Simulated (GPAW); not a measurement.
# 1T-HfS2 monolayer in an electric field

Wanted: the out-of-plane polarisability of 1T-HfS2 monolayer.

Program: GPAW 26.7.0. Level of theory: GPAW, PAW setups; layer in a repeated cell with vacuum, relaxation of atoms and in-plane cell, in the first sound run; inputs show where later runs differ. Results are calculated unless marked as measured.

Report form: the programs' logs are mostly left out.

## Step 1: Set-up

The cell holds 3 atoms: 2 S and 1 Hf. Its edges and angles: a = 3.640 Å, b = 3.640 Å, c = 21.212 Å, α = 90.0°, β = 90.0°, γ = 120.0°. Vacuum lies along c.

## Step 2: Relaxation

Forces are removed first; all later runs use this geometry.

run.py reads:

```python
import json
import numpy as np
from ase import Atoms
from ase.filters import FrechetCellFilter
from ase.optimize import BFGS
from gpaw import GPAW, PW

slab = Atoms(
    ['S', 'Hf', 'S'],
    positions=[
        [1.82000, 1.05078, 9.00000],
        [0.00000, 0.00000, 10.60608],
        [-0.00000, 2.10155, 12.21216]],
    cell=[[3.64, 0.0, 0.0], [-1.82, 3.15233, 0.0], [0.0, 0.0, 21.2122]],
    pbc=[True, True, True])

slab.calc = GPAW(mode=PW(600), xc='PBE', kpts={'size': (9, 9, 1), 'gamma': True},
                 occupations={'name': 'fermi-dirac', 'width': 0.05}, nbands='160%',
                 convergence={'density': 1e-05}, maxiter=200,
                 symmetry={'tolerance': 1e-3}, txt='slab.txt')
result = {}
# The in-plane cell is free; stress needs a cell that repeats along all three vectors
path = []
opt = BFGS(FrechetCellFilter(slab, mask=[1, 1, 0, 0, 0, 1]), maxstep=0.2)
opt.attach(lambda: path.append((slab.get_potential_energy(), slab.positions.tolist(), slab.get_forces().tolist())))
result['relaxed'] = bool(opt.run(fmax=0.02, steps=45))
result['path'] = path
result['cell'] = slab.cell.tolist()
print('in-plane lattice', slab.cell.cellpar().round(4)[[0, 1, 5]])
energy = slab.get_potential_energy()
fermi = slab.calc.get_fermi_level()
v = slab.calc.get_electrostatic_potential().mean((0, 1)) - fermi
n = slab.calc.get_pseudo_density().mean((0, 1))
L = slab.cell[2, 2]
z = np.arange(len(v)) * L / len(v)
low, high = slab.positions[:, 2].min(), slab.positions[:, 2].max()
below, above = np.interp([low - 6.8, high + 6.8], z, v)
slopes = [np.interp(x, z, np.gradient(v, z)) for x in (low - 6.8, high + 6.8)]
eps = np.array([[slab.calc.get_eigenvalues(k, s) for k in range(len(slab.calc.get_ibz_k_points()))]
                for s in range(slab.calc.get_number_of_spins())]) - fermi
top, bottom = eps[eps < 0].max(), eps[eps > 0].min()
dipole = slab.get_dipole_moment()[2]
print(f'energy {energy:.4f} eV, Fermi level {fermi:.4f} eV, dipole {dipole:.5f} e A')
print(f'potential 6.8 A off the faces, from the Fermi level: lower {below:.4f} eV, upper {above:.4f} eV')
print(f'slope of the potential there: lower {slopes[0]:.5f}, upper {slopes[1]:.5f} eV/A')
print(f'nearest levels on the mesh: {top:.4f} and {bottom:.4f} eV')
print('magnetic moment', round(slab.get_magnetic_moment(), 3))
result.update(energy=energy, fermi=fermi, dipole=dipole, below=below, above=above, slopes=slopes, edges=[top, bottom],
              z=z.tolist(), v=v.tolist(), n=n.tolist(), positions=slab.positions.tolist(),
              forces=slab.get_forces(apply_constraint=False).tolist(), moments=slab.get_magnetic_moments().tolist())
json.dump(result, open('result.json', 'w'))
```

On the command line:

```
$ OMP_NUM_THREADS=1 OPENBLAS_NUM_THREADS=1 python run.py
```

Run time: 4 min. Hardware: 1 thread of Arm Neoverse V2, shared host; peak memory 0.39 GiB.

This step gave:

```
dipole along the normal                    : -4.86e-4 e·Å
levels nearest the Fermi level on the mesh : -0.6396, 0.6966 eV from the Fermi level
```

The electrostatic potential energy of an electron (without an applied field's), less the Fermi level, planar mean by z:

| z (Å) | electrostatic potential energy of an electron (without an applied field's), less the Fermi level, planar mean (eV) |
| --- | --- |
| 0.0 | 5.78 |
| 0.5 | 5.78 |
| 1.0 | 5.78 |
| 1.5 | 5.78 |
| 2.0 | 5.78 |
| 2.5 | 5.78 |
| 3.0 | 5.78 |
| 3.5 | 5.78 |
| 4.0 | 5.78 |
| 4.5 | 5.78 |
| 5.0 | 5.78 |
| 5.5 | 5.78 |
| 6.0 | 5.78 |
| 6.5 | 5.77 |
| 7.0 | 5.74 |
| 7.5 | 5.57 |
| 8.0 | 4.75 |
| 8.5 | 0.888 |
| 9.0 | -11.2 |
| 9.5 | -8.92 |
| 10.0 | -7.91 |
| 10.5 | -16.7 |
| 11.0 | -11.8 |
| 11.5 | -6.41 |
| 12.0 | -13.5 |
| 12.5 | -3.21 |
| 13.0 | 3.78 |
| 13.5 | 5.38 |
| 14.0 | 5.70 |
| 14.5 | 5.77 |
| 15.0 | 5.78 |
| 15.5 | 5.78 |
| 16.0 | 5.78 |
| 16.5 | 5.78 |
| 17.0 | 5.78 |
| 17.5 | 5.78 |
| 18.0 | 5.78 |
| 18.5 | 5.78 |
| 19.0 | 5.78 |
| 19.5 | 5.78 |
| 20.0 | 5.78 |
| 20.5 | 5.78 |
| 21.0 | 5.78 |

The pseudo valence density, planar mean by z:

```csv
z (Å),"pseudo valence density, planar mean (e/Å³)"
5,4.7e-6
6,1.0e-4
7,0.00243
8,0.0586
9,0.326
10,0.462
11,0.608
12,0.337
13,0.109
14,0.00472
15,2.0e-4
16,9.0e-6
```

The relaxation lowered the energy of the cell by 0.263 eV (energies extrapolated to zero smearing; the optimiser's log prints free energies). The largest force left on a free atom is 0.0075 eV/Å.

## Step 3: The slab's potential

The work function is the vacuum plateau of the electrostatic potential less the Fermi level; a dipole layer lets the two faces have plateaus of their own.

This step: GPAW, PAW setups; slab in vacuum (GPAW 26.7.0).

The cell differs from the one that the last finished run ended in (c 21.212 → 20.896 Å).

Edit run.py of step 2 so:

```diff
@@ -3,4 +3,2 @@
 from ase import Atoms
-from ase.filters import FrechetCellFilter
-from ase.optimize import BFGS
 from gpaw import GPAW, PW
@@ -10,21 +8,14 @@
     positions=[
-        [1.82000, 1.05078, 9.00000],
-        [0.00000, 0.00000, 10.60608],
-        [-0.00000, 2.10155, 12.21216]],
-    cell=[[3.64, 0.0, 0.0], [-1.82, 3.15233, 0.0], [0.0, 0.0, 21.2122]],
-    pbc=[True, True, True])
+        [1.82652, 1.05454, 9.00000],
+        [-0.00000, 0.00000, 10.44824],
+        [0.00000, 2.10908, 11.89649]],
+    cell=[[3.65304, 0.0, 0.0], [-1.82652, 3.16362, 0.0], [0.0, 0.0, 20.8965]],
+    pbc=[True, True, False])
 
-slab.calc = GPAW(mode=PW(600), xc='PBE', kpts={'size': (9, 9, 1), 'gamma': True},
+slab.calc = GPAW(mode=PW(400), xc='PBE', kpts={'size': (9, 9, 1), 'gamma': True},
                  occupations={'name': 'fermi-dirac', 'width': 0.05}, nbands='160%',
                  convergence={'density': 1e-05}, maxiter=200,
+                 poissonsolver={'dipolelayer': 'xy'},
                  symmetry={'tolerance': 1e-3}, txt='slab.txt')
 result = {}
-# The in-plane cell is free; stress needs a cell that repeats along all three vectors
-path = []
-opt = BFGS(FrechetCellFilter(slab, mask=[1, 1, 0, 0, 0, 1]), maxstep=0.2)
-opt.attach(lambda: path.append((slab.get_potential_energy(), slab.positions.tolist(), slab.get_forces().tolist())))
-result['relaxed'] = bool(opt.run(fmax=0.02, steps=45))
-result['path'] = path
-result['cell'] = slab.cell.tolist()
-print('in-plane lattice', slab.cell.cellpar().round(4)[[0, 1, 5]])
 energy = slab.get_potential_energy()
```

Wall time 23 s (1 thread); peak memory 0.2 GiB.

Numbers from this step:

* dipole along the normal: -2.19e-4 e·Å
* levels nearest the Fermi level on the mesh: -0.6401, 0.6970 eV from the Fermi level
* upper work function: 5.786 eV
* lower work function: 5.784 eV
* upper ionisation energy: 6.426 eV

Electrostatic potential energy of an electron (without an applied field's), less the Fermi level, planar mean against z:

| z (Å) | electrostatic potential energy of an electron (without an applied field's), less the Fermi level, planar mean (eV) |
| --- | --- |
| 0 | 5.78 |
| 1 | 5.78 |
| 2 | 5.78 |
| 3 | 5.78 |
| 4 | 5.78 |
| 5 | 5.78 |
| 6 | 5.78 |
| 7 | 5.71 |
| 8 | 4.09 |
| 9 | -13.4 |
| 10 | -10.7 |
| 11 | -8.77 |
| 12 | -12.2 |
| 13 | 4.57 |
| 14 | 5.73 |
| 15 | 5.78 |
| 16 | 5.79 |
| 17 | 5.79 |
| 18 | 5.79 |
| 19 | 5.79 |
| 20 | 5.79 |

The pseudo valence density, planar mean by z:

| z (Å) | pseudo valence density, planar mean (e/Å³) |
| --- | --- |
| 0.00 | 0 |
| 0.64 | 0 |
| 1.07 | 0 |
| 1.71 | 0 |
| 2.13 | 0 |
| 2.77 | 0 |
| 3.41 | 0 |
| 3.84 | 0 |
| 4.48 | 1.5e-6 |
| 5.12 | 1.1e-5 |
| 5.54 | 3.9e-5 |
| 6.18 | 2.9e-4 |
| 6.61 | 0.00112 |
| 7.25 | 0.00866 |
| 7.89 | 0.0659 |
| 8.32 | 0.205 |
| 8.96 | 0.320 |
| 9.60 | 0.409 |
| 10.02 | 0.571 |
| 10.66 | 0.794 |
| 11.09 | 0.440 |
| 11.73 | 0.373 |
| 12.37 | 0.294 |
| 12.79 | 0.122 |
| 13.43 | 0.0172 |
| 14.07 | 0.00220 |
| 14.50 | 5.7e-4 |
| 15.14 | 7.6e-5 |
| 15.57 | 2.0e-5 |
| 16.21 | 2.9e-6 |
| 16.85 | 0 |
| 17.27 | 0 |
| 17.91 | 0 |
| 18.55 | 0 |
| 18.98 | 0 |
| 19.62 | 0 |
| 20.04 | 0 |
| 20.68 | 0 |

The layer is gapped, so the Fermi level lies somewhere inside the gap, set by smearing and numerics, and these work functions are no property of the material; the band edges below the vacuum level are. The potential is flat to 1.9e-5 eV/Å where it is read, so the vacuum is wide enough.

## Step 4: In a field

A uniform field along the normal polarises the slab; the atoms stay fixed, so this is the electronic response alone.

Edit run.py of step 3 so:

```diff
@@ -4,2 +4,3 @@
 from gpaw import GPAW, PW
+from gpaw.external import ConstantElectricField
 
@@ -18,2 +19,3 @@
                  poissonsolver={'dipolelayer': 'xy'},
+                 external=ConstantElectricField(-0.2, [0, 0, 1]),
                  symmetry={'tolerance': 1e-3}, txt='slab.txt')
```

Wall time 84 s (1 thread); peak memory 0.28 GiB.

Numbers from this step:

```
dipole along the normal                                         : -0.05982 e·Å
potential below the slab, the applied field's own ramp left out : 5.318 eV from the Fermi level
potential above the slab, the applied field's own ramp left out : 6.255 eV from the Fermi level
```

The electrostatic potential energy of an electron (without an applied field's), less the Fermi level, planar mean by z:

| z (Å) | electrostatic potential energy of an electron (without an applied field's), less the Fermi level, planar mean (eV) |
| --- | --- |
| 0.0 | 5.79 |
| 0.5 | 5.32 |
| 1.0 | 5.32 |
| 1.5 | 5.32 |
| 2.0 | 5.32 |
| 2.5 | 5.32 |
| 3.0 | 5.32 |
| 3.5 | 5.32 |
| 4.0 | 5.32 |
| 4.5 | 5.32 |
| 5.0 | 5.32 |
| 5.5 | 5.32 |
| 6.0 | 5.32 |
| 6.5 | 5.31 |
| 7.0 | 5.25 |
| 7.5 | 4.99 |
| 8.0 | 3.68 |
| 8.5 | -2.33 |
| 9.0 | -13.7 |
| 9.5 | -6.95 |
| 10.0 | -10.8 |
| 10.5 | -17.0 |
| 11.0 | -8.67 |
| 11.5 | -7.81 |
| 12.0 | -11.9 |
| 12.5 | 0.390 |
| 13.0 | 4.99 |
| 13.5 | 5.99 |
| 14.0 | 6.20 |
| 14.5 | 6.24 |
| 15.0 | 6.25 |
| 15.5 | 6.25 |
| 16.0 | 6.25 |
| 16.5 | 6.25 |
| 17.0 | 6.25 |
| 17.5 | 6.25 |
| 18.0 | 6.25 |
| 18.5 | 6.25 |
| 19.0 | 6.25 |
| 19.5 | 6.25 |
| 20.0 | 6.25 |
| 20.5 | 6.23 |

Force by atom:

```csv
atom,x (eV/Å),y (eV/Å),z (eV/Å),size
S1,0.0000,0.0000,0.0473,0.0473
Hf2,0.0000,0.0000,-0.0838,0.0838
S3,0.0000,0.0000,0.0365,0.0365
```

The dipole is now -0.0598 e Å, against -2.2e-4 in the run without a field.

## Step 5: In a field

Edit run.py of step 4 so:

```diff
@@ -19,3 +19,3 @@
                  poissonsolver={'dipolelayer': 'xy'},
-                 external=ConstantElectricField(-0.2, [0, 0, 1]),
+                 external=ConstantElectricField(-0.1, [0, 0, 1]),
                  symmetry={'tolerance': 1e-3}, txt='slab.txt')
```

Wall time 83 s (1 thread); peak memory 0.28 GiB.

Numbers from this step:

- dipole along the normal: -0.02991 e·Å
- potential below the slab, the applied field's own ramp left out: 5.551 eV from the Fermi level
- potential above the slab, the applied field's own ramp left out: 6.019 eV from the Fermi level

Table of electrostatic potential energy of an electron (without an applied field's), less the Fermi level, planar mean by z:

z (Å), electrostatic potential energy of an electron (without an applied field's), less the Fermi level, planar mean (eV) and a bar from the least value:
```
      0.0        5.8 ##############################
      0.5        5.6 #############################
      1.0        5.6 #############################
      1.5        5.6 #############################
      2.0        5.6 #############################
      2.5        5.6 #############################
      3.0        5.6 #############################
      3.5        5.6 #############################
      4.0        5.6 #############################
      4.5        5.6 #############################
      5.0        5.6 #############################
      5.5        5.6 #############################
      6.0        5.5 #############################
      6.5        5.5 #############################
      7.0        5.5 #############################
      7.5        5.2 #############################
      8.0        3.9 ###########################
      8.5       -2.1 ###################
      9.0      -13.6 #####
      9.5       -6.9 #############
     10.0      -10.7 ########
     10.5      -17.1 
     11.0       -8.7 ###########
     11.5       -7.9 ############
     12.0      -12.1 ######
     12.5        0.2 ######################
     13.0        4.8 ############################
     13.5        5.8 ##############################
     14.0        6.0 ##############################
     14.5        6.0 ##############################
     15.0        6.0 ##############################
     15.5        6.0 ##############################
     16.0        6.0 ##############################
     16.5        6.0 ##############################
     17.0        6.0 ##############################
     17.5        6.0 ##############################
     18.0        6.0 ##############################
     18.5        6.0 ##############################
     19.0        6.0 ##############################
     19.5        6.0 ##############################
     20.0        6.0 ##############################
     20.5        6.0 ##############################
```

The dipole is now -0.0299 e Å, against -2.2e-4 in the run without a field.

## Step 6: In a field

Edit run.py of step 5 so:

```diff
@@ -19,3 +19,3 @@
                  poissonsolver={'dipolelayer': 'xy'},
-                 external=ConstantElectricField(-0.1, [0, 0, 1]),
+                 external=ConstantElectricField(-0.05, [0, 0, 1]),
                  symmetry={'tolerance': 1e-3}, txt='slab.txt')
```

The job ended after 78 s (1 thread; peak memory 0.28 GiB).

Table of electrostatic potential energy of an electron (without an applied field's), less the Fermi level, planar mean by z:

```csv
z (Å),"electrostatic potential energy of an electron (without an applied field's), less the Fermi level, planar mean (eV)"
0.0,5.78
0.5,5.67
1.0,5.67
1.5,5.67
2.0,5.67
2.5,5.67
3.0,5.67
3.5,5.67
4.0,5.67
4.5,5.67
5.0,5.67
5.5,5.67
6.0,5.66
6.5,5.65
7.0,5.60
7.5,5.33
8.0,3.99
8.5,-2.06
9.0,-13.5
9.5,-6.82
10.0,-10.7
10.5,-17.1
11.0,-8.74
11.5,-7.96
12.0,-12.2
12.5,0.112
13.0,4.67
13.5,5.65
14.0,5.85
14.5,5.89
15.0,5.90
15.5,5.90
16.0,5.90
16.5,5.90
17.0,5.90
17.5,5.90
18.0,5.90
18.5,5.90
19.0,5.90
19.5,5.90
20.0,5.90
20.5,5.90
```

## Step 7: In a field

Edit run.py of step 6 so:

```diff
@@ -19,3 +19,3 @@
                  poissonsolver={'dipolelayer': 'xy'},
-                 external=ConstantElectricField(-0.05, [0, 0, 1]),
+                 external=ConstantElectricField(0.05, [0, 0, 1]),
                  symmetry={'tolerance': 1e-3}, txt='slab.txt')
```

The job ended after 78 s (1 thread; peak memory 0.28 GiB).

## Step 8: Field on

Edit run.py of step 7 so:

```diff
@@ -19,3 +19,3 @@
                  poissonsolver={'dipolelayer': 'xy'},
-                 external=ConstantElectricField(0.05, [0, 0, 1]),
+                 external=ConstantElectricField(0.1, [0, 0, 1]),
                  symmetry={'tolerance': 1e-3}, txt='slab.txt')
```

Wall time 82 s (1 thread); peak memory 0.28 GiB.

The dipole is now 0.0299 e Å, against -2.2e-4 in the run without a field.

(Continued in part 2 of 2.)

[Logs are printed without paths, hosts, clocks, repeated set-up lines and the standing remarks that a program may print on its own settings, such as how far it seeks lower states.]

[Hosts, paths, dates, database ids (printed as entryN), source tags and the programs' standing remarks are cut or masked in the printed files.]
